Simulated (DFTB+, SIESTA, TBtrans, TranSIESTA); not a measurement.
# bithiophenedithiolate between two C chains: electron transport, part 3 of 5

A study of how the conductance of bithiophenedithiolate between two C chains changes with the level of theory. The current runs along the third cell vector; the first and last atoms are layers of the leads.

SIESTA 5.4.2, TranSIESTA 5.4.2, TBtrans 5.4.2, DFTB+ 25.1 with libNEGF and DFTB+ 25.1; PBE, numerical atomic orbitals (DZP), PseudoDojo norm-conserving files converted to PSML; other levels are named step by step (the session's first sound run).

So far. Step 2 (One principal layer of the lead): SIESTA lists orbital radii in bohr. The longest on the lead's atoms, 5.44 bohr, is 2.88 Å, so two such orbitals overlap up to 5.75 Å; the nearest atoms of layers two apart are 8.96 Å apart. The projectors of the pseudopotentials let the Hamiltonian reach a little farther than the overlap. Step 3 (The junction at zero bias, case PBE, DZP): The open region is not held to a fixed charge; it ends 0.018 electron over neutrality, which is small.

### 4. Transmission at zero bias, case PBE, DZP

This step: PBE, numerical atomic orbitals (DZP), PseudoDojo norm-conserving files converted to PSML; open system by non-equilibrium Green functions (TBtrans 5.4.2).

T(E) comes from the Green function of the saved Hamiltonian with both leads attached, energy by energy.

Input file TBT.fdf:

```
TS.Voltage 0 eV
%block TBT.k
  1 0 0 0.0
  0 1 0 0.0
  0 0 1 0.0
%endblock TBT.k
%block TBT.Contour.line
  from -2.0125 eV to 2.0125 eV
  delta 0.025 eV
  method mid-rule
%endblock TBT.Contour.line
TBT.T.Bulk true
TBT.DOS.Gf true
TBT.T.Eig 3
TBT.Elecs.Eta 0.0001 eV
TBT.DOS.A true
TBT.Current.Orb true
%include DEV.fdf
```

The run is started by

```
$ OMP_NUM_THREADS=1 tbtrans TBT.fdf > dzp.tbt0.out
```

The program printed:

```text
[set-up: chosen lines alone; mixer, timer, moment and ruler lines and repeats of a warning are left out throughout]
                           *  WELCOME TO TBtrans  *
reinit: Reading from file TBT.fdf
reinit: System Label: DEV
tbt: Number of transport k-points = 1
tbt: Electronic temperature (reference)             =  300.0000 K
tbt: No applied bias
tbt:           >> Electrodes <<
tbt: >> Left
tbt:   Chemical shift                               =    0.000000 eV
tbt:   Electronic temperature                       =  300.000000 K
tbt:   Electrode self-energy imaginary Eta          =  0.1000E-03 eV
tbt: >> Right
tbt:   Chemical shift                               =    0.000000 eV
tbt:   Electronic temperature                       =  300.000000 K
tbt:   Electrode self-energy imaginary Eta          =  0.1000E-03 eV
ts:              >> TBtrans contour <<
 Left principal cell is perfect!
 Right principal cell is perfect!
Region (20): [A]-device
  [ 7 -- 26 ]
  [ 1 -- 6 ]
  [ 7 -- 11 ]
  [ 27 -- 32 ]
  [ 23 -- 26 ]
Region (4): [TRI] device region
tbt: [memory] sum of electrode and sparse: 2.525 MB
tbt: Estimated file size of DEV.TBT.nc: 20.482 MB
[...]
Currents (ensure entire Fermi function window):
Left -> Right, V [V] / I [A]:  0.00000     V /  0.00000     A
Left -> Right, V [V] / P [W]:  0.00000     V /  0.00000     W
```

It took 8.1 s on 1 MPI rank of Intel Xeon Platinum 8488C (Sapphire Rapids), shared host; peak memory 0.19 GiB.

Numbers from this step:

```
transmission at the Fermi level : 0.1355
open channels of the lead       : 2.000
conductance                     : 0.1367 G₀
thermopower                     : 17.33 μV/K
```

One spin. Table of transmission by energy, zero at the Fermi level:

```tsv
energy (eV)	transmission
-2.000	0.993
-1.900	0.989
-1.800	0.977
-1.700	0.960
-1.600	0.944
-1.500	0.932
-1.400	0.929
-1.300	0.935
-1.200	0.951
-1.100	0.974
-1.000	0.991
-0.975	0.993
-0.900	0.985
-0.800	0.933
-0.700	0.827
-0.600	0.682
-0.500	0.532
-0.400	0.402
-0.300	0.301
-0.200	0.226
-0.100	0.173
0.000	0.136
0.100	0.109
0.200	0.0892
0.300	0.0751
0.400	0.0649
0.500	0.0576
0.600	0.0524
0.700	0.0491
0.800	0.0472
0.900	0.0468
1.000	0.0480
1.100	0.0509
1.200	0.0562
1.300	0.0651
1.400	0.0795
1.500	0.104
1.600	0.148
1.700	0.236
1.800	0.427
1.900	0.805
1.975	0.994
2.000	0.961
```

Mulliken DOS an atom, one spin over height of the atomic layer and energy from the Fermi level.

Ten even steps from '_' (0.001 states/eV) to '@' (0.231 states/eV), each cell a mean:
```
++##@@++::@@@@__==@@%%::++@@**++
==**++::..==--__..----..::****++
--##--____....____....__..==##==
::##--____..________..____==##--
::##::____________________--##--
..##::____________________--##::
..##--____________________--##::
..##--____________________--%%::
..##--____________________==%%::
..##--____________________==%%::
..##==________________..__++%%::
..##++__..____________..__++%%::
::##++__..__..____..__..__**%%::
::##**....__::__....__::..####--
::**##..::__::__..::__::..%%##--
::####::::__--__..::..::::####::
::##**::::..::__..::......**%%::
::##**......::__..........**%%::
--##**......::__..........**%%--
--##**........__..........##%%--
==##**........__....::__..%%##==
==####........__....--__..%%##==
```
Columns: height of the atomic layer (Å) from 8.32 to 22.8 (not evenly spaced); rows upwards: energy from the Fermi level (eV) from -2 to 2.

One spin. The open channels of the lead stays at 2.00 for energy from -2 to 2 eV.

One spin; device region. Density of states, device against energy, zero at the Fermi level; read off at these points:

```tsv
energy (eV)	density of states, device (states/eV)
-2.00	1.45
-1.90	1.42
-1.80	1.39
-1.70	1.36
-1.60	1.34
-1.50	1.31
-1.40	1.30
-1.30	1.30
-1.20	1.31
-1.10	1.35
-1.00	1.40
-0.90	1.45
-0.80	1.49
-0.75	1.49
-0.70	1.48
-0.60	1.42
-0.50	1.33
-0.40	1.22
-0.30	1.12
-0.20	1.03
-0.10	0.960
0.00	0.901
0.10	0.854
0.20	0.816
0.30	0.786
0.40	0.764
0.50	0.747
0.60	0.736
0.70	0.730
0.80	0.728
0.90	0.732
1.00	0.742
1.10	0.759
1.20	0.785
1.30	0.823
1.40	0.880
1.50	0.967
1.60	1.11
1.70	1.36
1.80	1.87
1.90	2.82
2.00	3.29
```

The eigenchannel transmission by energy, zero at the Fermi level:

```tsv
energy (eV)	channel 1	channel 2
-2.000	0.992	6.9e-4
-1.900	0.988	6.2e-4
-1.800	0.976	5.6e-4
-1.700	0.960	4.9e-4
-1.600	0.944	4.4e-4
-1.500	0.932	3.9e-4
-1.400	0.928	3.4e-4
-1.300	0.935	3.0e-4
-1.200	0.951	2.6e-4
-1.100	0.973	2.3e-4
-1.000	0.991	2.0e-4
-0.900	0.985	1.7e-4
-0.800	0.933	1.5e-4
-0.700	0.827	1.3e-4
-0.600	0.682	1.1e-4
-0.500	0.532	8.9e-5
-0.400	0.402	7.5e-5
-0.300	0.301	6.2e-5
-0.200	0.226	5.1e-5
-0.100	0.173	4.1e-5
0.000	0.136	3.3e-5
0.100	0.109	2.6e-5
0.200	0.0891	2.0e-5
0.300	0.0751	1.6e-5
0.400	0.0649	1.2e-5
0.500	0.0576	9.4e-6
0.600	0.0524	7.3e-6
0.700	0.0491	5.9e-6
0.800	0.0472	5.1e-6
0.900	0.0468	4.9e-6
1.000	0.0480	5.5e-6
1.100	0.0509	7.4e-6
1.200	0.0562	1.2e-5
1.300	0.0650	2.1e-5
1.400	0.0795	4.0e-5
1.500	0.104	8.1e-5
1.600	0.148	1.7e-4
1.700	0.236	3.7e-4
1.800	0.426	8.2e-4
1.900	0.803	0.00190
2.000	0.956	0.00460
```

The conductance is 0.137 G0. At the Fermi level one eigenchannel carries it, with T = 0.14. The thermopower is positive, since T(E) falls through the Fermi level. By hand: With G0 = 2e²/h = 77.48 µS, G = 0.137 × 77.48 µS = 10.6 µS, a resistance of 94.4 kΩ. Mott's formula S = −(π²k²T/3e) d ln T/dE has the factor 7.33 µV/K × eV at 300 K; T(−0.05 eV) = 0.1528 and T(+0.05 eV) = 0.1209 give a slope of -2.34 per eV and S ≈ 17.2 µV/K, against 17.3 from the full integral. The shot noise follows from the channels: F = ΣT(1 − T)/ΣT = 0.117 / 0.136 = 0.86.

### 5. The junction at zero bias, case basis SZP

This step: PBE, numerical atomic orbitals (SZP), PseudoDojo norm-conserving files converted to PSML; open system by non-equilibrium Green functions (TranSIESTA 5.4.2).

Changed here: basis SZP. A smaller basis is cheaper as a rule and a larger one more complete; the conductance shows what that is worth. The electrode was run again at this level first.

Input file DEV.fdf:

```
SystemLabel DEV
NumberOfAtoms 32
NumberOfSpecies 3
%block ChemicalSpeciesLabel
  1 6 C
  2 16 S
  3 1 H
%endblock ChemicalSpeciesLabel
LatticeConstant 1.0 Ang
%block LatticeVectors
  14.381693 0.000000 0.000000
  0.000000 9.000000 0.000000
  0.000000 0.000000 31.168195
%endblock LatticeVectors
AtomicCoordinatesFormat Ang
%block AtomicCoordinatesAndAtomicSpecies
  7.190846 4.500000 0.640000 1
  7.190846 4.500000 1.920000 1
  7.190846 4.500000 3.200000 1
  7.190846 4.500000 4.480000 1
  7.190846 4.500000 5.760000 1
  7.190846 4.500000 7.040000 1
  7.190846 4.500000 8.320000 1
  7.190846 4.500000 9.600000 1
  8.414224 4.500005 10.851338 2
  8.105565 4.500010 12.577382 1
  5.931061 4.500025 12.650667 3
  6.872614 4.500019 13.185796 1
  9.372252 4.500005 13.716422 2
  6.979409 4.500021 14.609938 1
  8.291180 4.500015 15.056227 1
  6.118186 4.500027 15.267329 3
  10.947359 4.500027 16.212813 3
  8.773706 4.500015 16.424449 1
  10.085967 4.500022 16.870194 1
  7.692554 4.500009 17.765341 2
  10.193014 4.500021 18.293796 1
  11.131693 4.500025 18.834843 3
  8.960556 4.500013 18.900933 1
  8.666428 4.500007 20.627367 2
  7.190846 4.500000 21.568195 1
  7.190846 4.500000 22.848195 1
  7.190846 4.500000 24.128195 1
  7.190846 4.500000 25.408195 1
  7.190846 4.500000 26.688195 1
  7.190846 4.500000 27.968195 1
  7.190846 4.500000 29.248195 1
  7.190846 4.500000 30.528195 1
%endblock AtomicCoordinatesAndAtomicSpecies
XC.Functional GGA
XC.Authors PBE
PAO.BasisSize SZP
PAO.EnergyShift 0.01 Ry
PAO.SplitNorm 0.15
Mesh.Cutoff 250 Ry
ElectronicTemperature 300 K
Spin non-polarized
MaxSCFIterations 200
SCF.MustConverge true
SCF.DM.Tolerance 0.002
SCF.H.Tolerance 0.03 eV
TS.SCF.DM.Tolerance 0.0001
TS.SCF.H.Tolerance 2.205e-04 Ry
SCF.Mixer.Method Pulay
SCF.Mixer.Weight 0.1
SCF.Mixer.History 10
WriteMullikenPop 1
%block kgrid.MonkhorstPack
  1 0 0 0.0
  0 1 0 0.0
  0 0 5 0.0
%endblock kgrid.MonkhorstPack
%block TS.Elecs
  Left
  Right
%endblock TS.Elecs
%block TS.Elec.Left
  HS ELEC.TSHS
  chemical-potential Left
  semi-inf-direction -A3
  electrode-position 1
  bulk true
  Eta 0.0001 eV
  Out-of-core true
  tbt.Out-of-core false
%endblock TS.Elec.Left
%block TS.Elec.Right
  HS ELEC.TSHS
  chemical-potential Right
  semi-inf-direction +A3
  electrode-position end -1
  bulk true
  Eta 0.0001 eV
  Out-of-core true
  tbt.Out-of-core false
%endblock TS.Elec.Right
%block TS.ChemPots
  Left
  Right
%endblock TS.ChemPots
%block TS.ChemPot.Left
  mu V/2
  contour.eq
    begin
      C-Left
      T-Left
    end
%endblock TS.ChemPot.Left
%block TS.Contour.C-Left
  part circle
  from -40.0 eV + V/2 to -10 kT + V/2
  points 25
  method g-legendre
%endblock TS.Contour.C-Left
%block TS.Contour.T-Left
  part tail
  from prev to inf
  points 10
  method g-fermi
%endblock TS.Contour.T-Left
%block TS.ChemPot.Right
  mu -V/2
  contour.eq
    begin
      C-Right
      T-Right
    end
%endblock TS.ChemPot.Right
%block TS.Contour.C-Right
  part circle
  from -40.0 eV - V/2 to -10 kT - V/2
  points 25
  method g-legendre
%endblock TS.Contour.C-Right
%block TS.Contour.T-Right
  part tail
  from prev to inf
  points 10
  method g-fermi
%endblock TS.Contour.T-Right
TS.Elecs.Neglect.Principal true
TS.Contours.Eq.Pole 2.5 eV
%block TS.Contours.nEq
  neq
%endblock TS.Contours.nEq
%block TS.Contour.nEq.neq
  part line
  from -|V|/2 - 5 kT to |V|/2 + 5 kT
  delta 0.02 eV
  method mid-rule
%endblock TS.Contour.nEq.neq
Diag.ParallelOverK true
SaveElectrostaticPotential true
DM.UseSaveDM true
SolutionMethod transiesta
TS.Voltage 0 eV
TS.SCF.dQ.Converge false
TS.Contours.nEq.Eta 0.005 eV
```

The run is started by

```
$ OMP_NUM_THREADS=1 siesta DEV.fdf > szp.scf0.out
```

The program printed:

```text
[...]
initatomlists: Number of atoms, orbitals, and projectors:     32   268   284
siesta: k-grid: Number of k-points = 3
ts: Voltage                                         =    0.0000 Volts
Attempting to read DM, EDM from TSDE file... Failed...
Attempting to read DM from file... Failed...
InitMesh: MESH = 144 x 90 x 300 = 3888000
[...]
iscf     Eharris(eV)        E_KS(eV)     FreeEng(eV)     dDmax    Ef(eV) dHmax(eV)
[...]
ts-scf:    8    -6285.072196    -6285.065254    -6285.065254  0.000585 -6.689953  0.004507
[...]
ts-q:    74.731    23.005     1.085    23.002     1.100  0.293E-01
ts-scf:   11    -6285.063275    -6285.064185    -6285.064185  0.000033 -6.689953  0.000681
[...]
SCF Convergence by DM+H criterion
max |DM_out - DM_in|         :     0.0000330417
max |H_out - H_in|      (eV) :     0.0006809171
     Q(TS) - Q(dev)          :     0.0293155138
SCF cycle converged after 11 iterations
Total charge                  [Q]  :    124.02932
Excess charge                [dQ]  :  2.93155E-02
siesta:         Total =   -5133.234508
siesta:         Fermi =      -6.689953
dhscf: Vacuum level (max, mean) =    0.166509   -0.565217 eV
Job completed
```

The job ended after 1.8 min (1 MPI rank; peak memory 0.68 GiB).

Numbers from this step:

| Item | Value |
| --- | --- |
| orbitals | 268 |
| excess charge of the open region | 0.0293 e |

The open region is not held to a fixed charge; it ends 0.029 electron over neutrality, which is small. The largest force on an atom between the electrode layers and over 3 Å from them is 4.1 eV/Å, so this geometry lies far from its minimum at this level.

### 6. T(E) at 0 V, case basis SZP

This step: PBE, numerical atomic orbitals (SZP), PseudoDojo norm-conserving files converted to PSML; open system by non-equilibrium Green functions (TBtrans 5.4.2).

TBT.fdf is that of step 4.

The run is started by

```
$ OMP_NUM_THREADS=1 tbtrans TBT.fdf > szp.tbt0.out
```

The program printed:

```text
[set-up: chosen lines alone; mixer, timer, moment and ruler lines and repeats of a warning are left out throughout]
                           *  WELCOME TO TBtrans  *
reinit: Reading from file TBT.fdf
reinit: System Label: DEV
tbt: Number of transport k-points = 1
tbt: Electronic temperature (reference)             =  300.0000 K
tbt: No applied bias
tbt:           >> Electrodes <<
tbt: >> Left
tbt:   Chemical shift                               =    0.000000 eV
tbt:   Electronic temperature                       =  300.000000 K
[...]
tbt:   Electronic temperature                       =  300.000000 K
tbt:   Electrode self-energy imaginary Eta          =  0.1000E-03 eV
ts:              >> TBtrans contour <<
 Left principal cell is perfect!
 Right principal cell is perfect!
Region (20): [A]-device
  [ 7 -- 26 ]
  [ 1 -- 6 ]
  [ 7 -- 11 ]
  [ 27 -- 32 ]
  [ 23 -- 26 ]
Region (4): [TRI] device region
tbt: [memory] sum of electrode and sparse: 1.317 MB
tbt: Estimated file size of DEV.TBT.nc: 11.011 MB
[...]
Currents (ensure entire Fermi function window):
Left -> Right, V [V] / I [A]:  0.00000     V /  0.00000     A
Left -> Right, V [V] / P [W]:  0.00000     V /  0.00000     W
```

It took 6.7 s on 1 MPI rank; peak memory 0.2 GiB.

One spin. Transmission against energy, zero at the Fermi level:

energy (eV), transmission and a bar:
```
   -2.000      0.802 ########################
   -1.800      0.980 ##############################
   -1.625      0.996 ##############################
   -1.600      0.995 ##############################
   -1.400      0.982 ##############################
   -1.200      0.978 #############################
   -1.000      0.994 ##############################
   -0.800      0.964 #############################
   -0.600      0.770 #######################
   -0.400      0.480 ##############
   -0.200      0.269 #######
    0.000      0.155 ###
    0.200      0.098 ##
    0.400      0.068 #
    0.600      0.053 
    0.800      0.046 
    1.000      0.045 
    1.200      0.050 
    1.400      0.066 #
    1.600      0.113 ##
    1.800      0.284 ########
    2.000      0.953 #############################
```

The conductance is 0.157 G0, 15 % over that of the case PBE, DZP. At the Fermi level one eigenchannel carries it, with T = 0.16. The thermopower is positive, since T(E) falls through the Fermi level. By hand: Mott's formula S = −(π²k²T/3e) d ln T/dE has the factor 7.33 µV/K × eV at 300 K; T(−0.05 eV) = 0.1770 and T(+0.05 eV) = 0.1373 give a slope of -2.54 per eV and S ≈ 18.6 µV/K, against 18.8 from the full integral.

### 7. The source contact

This step: DFTB with the mio-1-1 Slater-Koster set, self-consistent charges, non-equilibrium Green functions with a Poisson solver (DFTB+ 25.1 with libNEGF).

Changed here: DFTB, mio. A cheaper Hamiltonian on the same geometry shows what the approximation costs. DFTB+ wants the junction with two more principal layers on either side as contacts, as in geo.gen. Each contact's Hamiltonian, charges and Fermi level come from a bulk run of its two layers; for a wire the k-points stand on the first axis by the program's rule. The drain runs alike.

Input file dftb_in.hsd:

```
Geometry = GenFormat {
  <<< "geo.gen"
}
Transport {
  Device {
    AtomRange = 1 32
    FirstLayerAtoms = 1 7 18 27
  }
  Contact {
    Id = "source"
    AtomRange = 33 44
  }
  Contact {
    Id = "drain"
    AtomRange = 45 56
  }
  Task = ContactHamiltonian {
    ContactId = "source"
  }
}
Hamiltonian = DFTB {
  SCC = Yes
  SccTolerance = 1e-05
  MaxSccIterations = 250
  Mixer = Broyden {
    MixingParameter = 0.05
  }
  SlaterKosterFiles = Type2FileNames {
    Prefix = "skf/"
    Separator = "-"
    Suffix = ".skf"
  }
  MaxAngularMomentum {
    C = "p"
    S = "d"
    H = "s"
  }
  TruncateSKRange = {
    SKMaxDistance [Angstrom] = 5.76
    HardCutoff = Yes
  }
  Filling = Fermi {
    Temperature [K] = 300
  }
  KPointsAndWeights = SupercellFolding {
    24 0 0
    0 1 0
    0 0 1
    0.5 0.0 0.0
  }
}
ParserOptions {
  ParserVersion = 14
}
```

Input file geo.gen:

```
56 C
  C S H
   1 1     7.190846     4.500000     0.640000
   2 1     7.190846     4.500000     1.920000
   3 1     7.190846     4.500000     3.200000
   4 1     7.190846     4.500000     4.480000
   5 1     7.190846     4.500000     5.760000
   6 1     7.190846     4.500000     7.040000
   7 1     7.190846     4.500000     8.320000
   8 1     7.190846     4.500000     9.600000
   9 2     8.414224     4.500005    10.851338
  10 1     8.105565     4.500010    12.577382
  11 3     5.931061     4.500025    12.650667
  12 1     6.872614     4.500019    13.185796
  13 2     9.372252     4.500005    13.716422
  14 1     6.979409     4.500021    14.609938
  15 1     8.291180     4.500015    15.056227
  16 3     6.118186     4.500027    15.267329
  17 3    10.947359     4.500027    16.212813
  18 1     8.773706     4.500015    16.424449
  19 1    10.085967     4.500022    16.870194
  20 2     7.692554     4.500009    17.765341
  21 1    10.193014     4.500021    18.293796
  22 3    11.131693     4.500025    18.834843
  23 1     8.960556     4.500013    18.900933
  24 2     8.666428     4.500007    20.627367
  25 1     7.190846     4.500000    21.568195
  26 1     7.190846     4.500000    22.848195
  27 1     7.190846     4.500000    24.128195
  28 1     7.190846     4.500000    25.408195
  29 1     7.190846     4.500000    26.688195
  30 1     7.190846     4.500000    27.968195
  31 1     7.190846     4.500000    29.248195
  32 1     7.190846     4.500000    30.528195
  33 1     7.190846     4.500000    -7.040000
  34 1     7.190846     4.500000    -5.760000
  35 1     7.190846     4.500000    -4.480000
  36 1     7.190846     4.500000    -3.200000
  37 1     7.190846     4.500000    -1.920000
  38 1     7.190846     4.500000    -0.640000
  39 1     7.190846     4.500000   -14.720000
  40 1     7.190846     4.500000   -13.440000
  41 1     7.190846     4.500000   -12.160000
  42 1     7.190846     4.500000   -10.880000
  43 1     7.190846     4.500000    -9.600000
  44 1     7.190846     4.500000    -8.320000
  45 1     7.190846     4.500000    31.808195
  46 1     7.190846     4.500000    33.088195
  47 1     7.190846     4.500000    34.368195
  48 1     7.190846     4.500000    35.648195
  49 1     7.190846     4.500000    36.928195
  50 1     7.190846     4.500000    38.208195
  51 1     7.190846     4.500000    39.488195
  52 1     7.190846     4.500000    40.768195
  53 1     7.190846     4.500000    42.048195
  54 1     7.190846     4.500000    43.328195
  55 1     7.190846     4.500000    44.608195
  56 1     7.190846     4.500000    45.888195
```

The run is started by

```
$ OMP_NUM_THREADS=1 dftb+ > mio11.source.out
```

The program printed:

```text
|  DFTB+ development version (commit: a23bfb2)
[...]
WARNING!
-> Artificially truncating the SK table, this is normally a bad idea!
[...]
WARNING!
-> Dipole printed for extended system : value printed is not well defined
[...]
Mode:                        Static calculation
Self consistent charges:     Yes
SCC-tolerance:                 0.100000E-04
Max. scc iterations:                    250
[...]
Electronic solver:           Relatively robust
Mixer:                       Broyden mixer
[...]
Included shells:             C:  s, p
                             S:  s, p, d
                             H:  s
[...]
***  Geometry step: 0
 iSCC Total electronic   Diff electronic      SCC error
[...]
1   -0.21738390E+02    0.00000000E+00    0.13322676E-13
Total Energy:                      -20.2736049057 H         -551.6729 eV
Extrapolated to 0K:                -20.2736692847 H         -551.6746 eV
Total Mermin free energy:          -20.2737336637 H         -551.6764 eV
[...]
shiftcont_source.bin written to file
```

This step gave:

* Fermi energy: -4.966 eV

[end of part 3 of 5]

[Logs are printed without paths, hosts, clocks, repeated set-up lines and the standing remarks that a program may print on its own settings, such as how far it seeks lower states.]

[Hosts, paths, dates, database ids (printed as entryN), source tags and the programs' standing remarks are cut or masked in the printed files.]

[The hand estimate by Mott's formula is printed only where it lies within 25 % of the full integral.]
